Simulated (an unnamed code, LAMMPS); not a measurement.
# A ladder of settings on liquid Al at 1100 K (121 atoms)

Aim: see how far forces, energy and pressure of liquid Al at 1100 K (121 atoms) move when the settings change, and what each change costs. A setting counts as converged where the r.m.s. difference of forces stays under 1 % of the r.m.s. force.

Main program and level: unnamed code; Kohn-Sham DFT, PBE, PAW (set soft_2), plane waves.

Most raw output is cut from this account.

## Step 1: The starting structure

The cell holds 121 atoms: 121 Al. Its edges and angles: a = 13.206 Å, b = 13.206 Å, c = 13.206 Å, α = 90.0°, β = 90.0°, γ = 90.0°. 121 atoms (121 Al) placed at random at 2.39 g/cm³, melted at 1400 K for 10 ps at fixed volume with the Finnis-Sinclair Al potential (Mendelev, file Al_mm.eam.fs of the LAMMPS distribution). Snapshot at the end of a hold of 10 ps at 1100 K and zero pressure.

Before any run, some limits are plain. The starting topology of bonds comes from the classical model, and needn't be the one that DFT or experiment would give. The electron count is odd and the run has no spin polarisation.

## Step 2: The classical run that made the cell

A classical potential supplies the starting structure, since it reaches far longer times than DFT.

This step: classical MD, Finnis-Sinclair Al potential (Mendelev, file Al_mm.eam.fs of the LAMMPS distribution) (LAMMPS 22 Jul 2025 - Update 4).

in.lmp reads:

```
# melt-quench of Al121
units metal
atom_style atomic
boundary p p p
region box block 0 13.1428 0 13.1428 0 13.1428
create_box 1 box
mass 1 26.9815   # Al
create_atoms 1 random 121 98594 NULL overlap 1.91 maxtry 2000
pair_style eam/fs
pair_coeff * * Al_mm.eam.fs Al
neigh_modify delay 0 every 1 check yes
thermo_style custom step time temp pe press density
thermo_modify norm yes
timestep 0.002
thermo 100
min_style cg
minimize 1e-4 1e-4 200 2000
reset_timestep 0
velocity all create 1400 98595 mom yes dist gaussian
fix lim all nve/limit 0.05
fix lan all langevin 1400 1400 0.2 98596 zero yes
thermo 500
run 1000 post no
unfix lim
unfix lan
thermo 833
fix md all nvt temp 1400 1400 0.2
run 5000 post no
unfix md
thermo 833
fix md all npt temp 1400 1100 0.2 iso 0 0 2
run 2500 post no
unfix md
compute msd all msd com yes
thermo 1250
fix md all npt temp 1100 1100 0.2 iso 0 0 2
run 5000 post no
print "== T1100: mean square displacement over the hold $(c_msd[4]:%.2f) A^2"
unfix md
uncompute msd
write_dump all custom T1100.dump id type xs ys zs modify sort id
```

Run with:

```console
> lmp -in in.lmp -log none -nocite
```

## Step 3: Plane-wave single point

This run is the reference for what follows, at a cutoff of 420 eV.

input.yaml reads:

```yaml
crystal:
  lattice:
    - [13.20599, 0.0, 0.0]
    - [0.0, 13.20599, 0.0]
    - [0.0, 0.0, 13.20599]
  atoms:
    - { symbol: Al, position: [0.47997, 0.8612, 0.79054] }
    - { symbol: Al, position: [0.89323, 0.63317, 0.25509] }
    - { symbol: Al, position: [0.58327, 0.02472, 0.90549] }
    - { symbol: Al, position: [0.42787, 0.0503, 0.74355] }
    - { symbol: Al, position: [0.93112, 0.05262, 0.56302] }
    - { symbol: Al, position: [0.04079, 0.14278, 0.67969] }
    - { symbol: Al, position: [0.29444, 0.65138, 0.85939] }
    - { symbol: Al, position: [0.91081, 0.38349, 0.03982] }
    - { symbol: Al, position: [0.89226, 0.7656, 0.42295] }
    - { symbol: Al, position: [0.75076, 0.91207, 0.88336] }
    - { symbol: Al, position: [0.07975, 0.93382, 0.56] }
    - { symbol: Al, position: [0.14506, 0.35366, 0.88684] }
    - { symbol: Al, position: [0.7024, 0.12142, 0.34478] }
    - { symbol: Al, position: [0.43563, 0.83763, 0.1508] }
    - { symbol: Al, position: [0.18089, 0.90416, 0.91066] }
    - { symbol: Al, position: [0.17859, 0.2715, 0.28928] }
    - { symbol: Al, position: [0.36294, 0.82846, 0.95764] }
    - { symbol: Al, position: [0.6538, 0.60498, 0.98453] }
    - { symbol: Al, position: [0.5207, 0.25588, 0.7468] }
    - { symbol: Al, position: [0.76757, 0.80088, 0.59183] }
    - { symbol: Al, position: [0.84889, 0.03342, 0.20155] }
    - { symbol: Al, position: [0.60138, 0.57811, 0.29567] }
    - { symbol: Al, position: [0.14318, 0.70779, 0.75806] }
    - { symbol: Al, position: [0.57787, 0.81005, 0.94774] }
    - { symbol: Al, position: [0.02341, 0.92766, 0.74422] }
    - { symbol: Al, position: [0.70286, 0.52066, 0.46792] }
    - { symbol: Al, position: [0.17508, 0.64249, 0.54056] }
    - { symbol: Al, position: [0.5503, 0.45354, 0.103] }
    - { symbol: Al, position: [0.26988, 0.75027, 0.29377] }
    - { symbol: Al, position: [0.69056, 0.75195, 0.77278] }
    - { symbol: Al, position: [0.14639, 0.60145, 0.20237] }
    - { symbol: Al, position: [0.78827, 0.19023, 0.51419] }
    [... 83 atom lines left out ...]
    - { symbol: Al, position: [0.40407, 0.60473, 0.27102] }
    - { symbol: Al, position: [0.62654, 0.60486, 0.63929] }
    - { symbol: Al, position: [0.1641, 0.10677, 0.87588] }
    - { symbol: Al, position: [0.81221, 0.92827, 0.7022] }
    - { symbol: Al, position: [0.36203, 0.37757, 0.59896] }
    - { symbol: Al, position: [0.76343, 0.11211, 0.71165] }
kpoints:
  mp_grid: { grid: [2, 2, 2] }
hamiltonian:
  xc: pbe
scf:
  occupations: { method: fermi_dirac, width: 0.1 }
output:
  forces: true
  stress: true
  populations: true
  dos:
    method: { smearing: { sigma: 0.1 } }
    de: 0.1
    projected: { site_lists: { Al: [Al] } }
  eigenvalues: true
  write_density: true
  write_potential: true
  volumetric_format: npy
```

Run with:

```console
> dft run input.yaml --threads 4 --pin off --max-ram 8192MiB --backend cpu --events-out ev --progress --plain --runs-dir out
```

Run time: 5.3 min. Hardware: 4 threads of Arm Neoverse V1, shared host; peak memory 6.3 GiB; 20 min of CPU time.

The program notes that it cut back its work space to fit the memory limit.

Read from the output:

* free energy: -64999.9214 eV
* free energy per atom: -537.1894 eV/atom
* SCF cycles: 8
* pressure: 1.804 GPa
* r.m.s. force component: 0.8048 eV/Å
* longest force: 4.515 eV/Å
* Fermi energy: 6.38 eV
* levels partly filled by over 2 per cent: 177
* spilling of the projection: 0.01268

The r.m.s. force component of 0.80 eV/Å and the pressure of 1.8 GPa set the scale for the differences below.

## Step 4: Cutoff 300 eV

The basis is cut, and this run measures the price in accuracy. It goes from 420 to 300 eV.

input.yaml, the sections that differ from step 3:

```yaml
output:
  forces: true
  stress: true
  populations: true
  dos:
    method: { smearing: { sigma: 0.08 } }
    de: 0.1
    projected: { site_lists: { Al: [Al] } }
  eigenvalues: true
basis:
  ecutwfc: "300 eV"
# crystal, kpoints, hamiltonian, scf: as in step 3
```

Elapsed: 3.1 min, on 4 threads; peak memory 5.8 GiB.

The program notes that the cutoff lies under the one recommended for these potentials.

Forces differ from the reference by 12 meV/Å r.m.s., 1.5 % of their size, over a tolerance of 1 %; the energy by +29 meV/atom and the pressure by +0.24 GPa. The setting is coarser than the default on purpose.

## Step 5: Norm-conserving potentials (544 eV)

Another set of potentials is tried, to see how much of the result hangs on them. Both sets freeze the same number of core electrons. Besides, the cutoff goes from 420 to 544 eV.

This step: Kohn-Sham DFT, PBE, norm-conserving pseudopotentials, plane waves (unnamed code).

input.yaml: that of step 4 with these lines changed.

```diff
@@ -11,2 +11,3 @@
   xc: pbe
+  pseudopotentials: { kind: nc }
 scf:
@@ -22,3 +23 @@
   eigenvalues: true
-basis:
-  ecutwfc: "300 eV"
```

Run time: 23 min. Hardware: 4 threads; peak memory 7.5 GiB; 88 min of CPU time.

The program notes that it cut back its work space to fit the memory limit.

Forces differ from the reference by 2.2 meV/Å r.m.s., 0.27 % of their size. It took 23 min and 9 cycles; the reference's time can't be set against it, since the two runs asked for unlike analyses.

## Step 6: Γ point alone

Γ alone is the cheapest sampling; it is sound only if the cell is large enough.

This step: Kohn-Sham DFT, PBE, PAW (set soft_2), plane waves (unnamed code).

input.yaml, the sections that differ from step 5:

```yaml
kpoints:
  mp_grid: { grid: [1, 1, 1] }
hamiltonian:
  xc: pbe
output:
  forces: true
  stress: true
  populations: true
  dos:
    method: { smearing: { sigma: 0.1 } }
    de: 0.1
    projected: { site_lists: { Al: [Al] } }
  eigenvalues: true
# crystal, scf: as in step 5
```

Wall time 28 s (4 threads); peak memory 2.3 GiB; 1.8 min of CPU time.

Forces differ from the reference by 106 meV/Å r.m.s., 13 % of their size, far over a tolerance of 1 %; the energy by -23 meV/atom and the pressure by -0.20 GPa. The setting is coarser than the default on purpose.

## Step 7: Support functions low

With localised support functions most steps grow linearly with size, though the diagonalisation grows faster unless the density matrix is cut; this run measures error and cost at this size. The level low gives here a grid of 54×54×54 points and a radius of 4.00 Å.

This step: Kohn-Sham DFT, PBE, PAW (set soft_2), localised support functions (low) (unnamed code).

input.yaml, the sections that differ from step 6:

```yaml
kpoints:
  mp_grid: { grid: [2, 2, 2] }
scf:
  occupations: { method: fermi_dirac, width: 0.1 }
  eigensolver: { kind: { support_functions: { accuracy: low } } }
  max_iter: 150
output:
  forces: true
  stress: true
# crystal, hamiltonian: as in step 6
```

The job ended after 76 s (4 threads; peak memory 2.3 GiB).

The program notes that the band table was not solved further than the SCF left it and it switched symmetry off.

Keys that differ from the reference: support_functions.accuracy = "low" and scf.max_iter = 150.

Forces differ from the reference by 0.35 meV/Å r.m.s., 0.044 % of their size, well within a tolerance of 1 %; the energy by -0.59 meV/atom.

## Step 8: The ladder side by side

Each row is set against the plane-wave reference (Kohn-Sham DFT, PBE, PAW (set soft_2), plane waves; r.m.s. force component 0.805 eV/Å). Energies are set beside the reference only for runs with its functional, potentials and electron count. The program adds a Pulay correction for the finite basis to its stress, so pressure follows the cutoff otherwise than in a code without one. Times are for 4 threads of Arm Neoverse V1, shared host. The reference's time includes the DOS and grids, which some other runs skip.

```
                                run  Δ force, r.m.s. (meV/Å)  share of r.m.s. force (%)  Δ energy (meV/atom)  Δ pressure (GPa)  cycles     time  host memory (GiB)
                          reference                        -                          -                    -                 -       8  5.3 min                6.3
                      cutoff 300 eV                     11.9                       1.47                 29.5             0.241       8  3.1 min                5.8
norm-conserving potentials (544 eV)                     2.16                      0.268                    -           -0.0135       9   23 min                7.5
                      Γ point alone                      106                       13.1                -22.9            -0.198       8     28 s                2.3
              support functions low                    0.351                     0.0436               -0.589           -8.0e-4       9     76 s                2.3
```

## Step 9: What the reference run shows

The comparisons rest on this run, so its electronic structure is set out here.

Neighbours are counted within 3.62 Å (Al-Al).

Length of the force by element and coordination:

```
element  coordination  atoms  mean length of the force (eV/Å)  spread  least   most
     Al           all    121                             1.17   0.759  0.148   4.51
     Al             8      3                            0.950  0.0317  0.912  0.989
     Al             9      8                             1.35   0.726  0.288   2.29
     Al            10     31                             1.40   0.843  0.148   4.05
     Al            11     46                             1.12   0.780  0.238   4.51
     Al            12     25                            0.952   0.570  0.193   2.71
     Al            13      8                             1.16   0.711  0.233   2.67
```

The mean of these charges, 0.038 e, is only the charge that the projection spills.

Löwdin charges by element and coordination (they lack the spilled electrons, 0.038 e an atom on average):

```
element  coordination  atoms  mean charge (e)  spread    least    most
     Al           all    121           0.0381  0.0504  -0.0867   0.159
     Al             8      3          -0.0287  0.0421  -0.0867  0.0122
     Al             9      8           0.0051  0.0418  -0.0734  0.0557
     Al            10     31           0.0034  0.0432  -0.0678   0.109
     Al            11     46           0.0474  0.0402  -0.0543   0.159
     Al            12     25           0.0694  0.0405  -0.0026   0.156
     Al            13      8           0.0788  0.0412   0.0079   0.144
```

Density of states as counts of states in windows of 0.5 eV (from the Fermi level), total and the larger projections:

```
from (eV)  to (eV)  total  Al p  Al s
      -10     -9.5    6.1   2.5   3.6
     -9.5       -9    9.7   4.9   4.8
       -9     -8.5    8.2   4.6   3.6
     -8.5       -8   12.7   7.4   5.2
       -8     -7.5   12.6   7.6   4.9
     -7.5       -7   12.3   7.6   4.6
       -7     -6.5   15.8   9.9   5.8
     -6.5       -6   16.6  10.5   6.0
       -6     -5.5   16.7  10.7   5.9
     -5.5       -5   16.4  10.4   5.9
       -5     -4.5   20.8  13.6   7.1
     -4.5       -4   20.2  13.7   6.4
       -4     -3.5   19.2  13.6   5.4
     -3.5       -3   23.7  17.1   6.4
       -3     -2.5   22.1  16.5   5.4
     -2.5       -2   24.2  17.8   6.1
       -2     -1.5   26.1  18.8   6.9
     -1.5       -1   25.7  18.4   6.7
       -1     -0.5   23.7  16.8   6.2
     -0.5        0   25.3  18.0   6.4
        0      0.5   29.0  20.3   7.4
      0.5        1   31.0  21.4   7.8
        1      1.5   28.4  19.5   7.0
      1.5        2   26.6  18.2   6.2
```

Between -11 and -10 eV lie 3 more states.

The levels nearest the highest filled one (over half full), pooled over k-points and spins:

```
level less the highest filled one (eV)  occupation
                               -0.0245        1.13
                               -0.0236        1.12
                               -0.0199        1.10
                               -0.0144        1.08
                               -0.0125        1.07
                                     0        1.00
                                0.0029       0.991
                                0.0047       0.981
                                 0.009        0.96
                                0.0106       0.952
                                0.0126       0.942
                                0.0344       0.835
```

(Part 1 of 2 ends here.)

[Logs are printed without paths, hosts, clocks, repeated set-up lines and the standing remarks that a program may print on its own settings, such as how far it seeks lower states.]

[Hosts, paths, dates, database ids (printed as entryN), source tags and the programs' standing remarks are cut or masked in the printed files.]
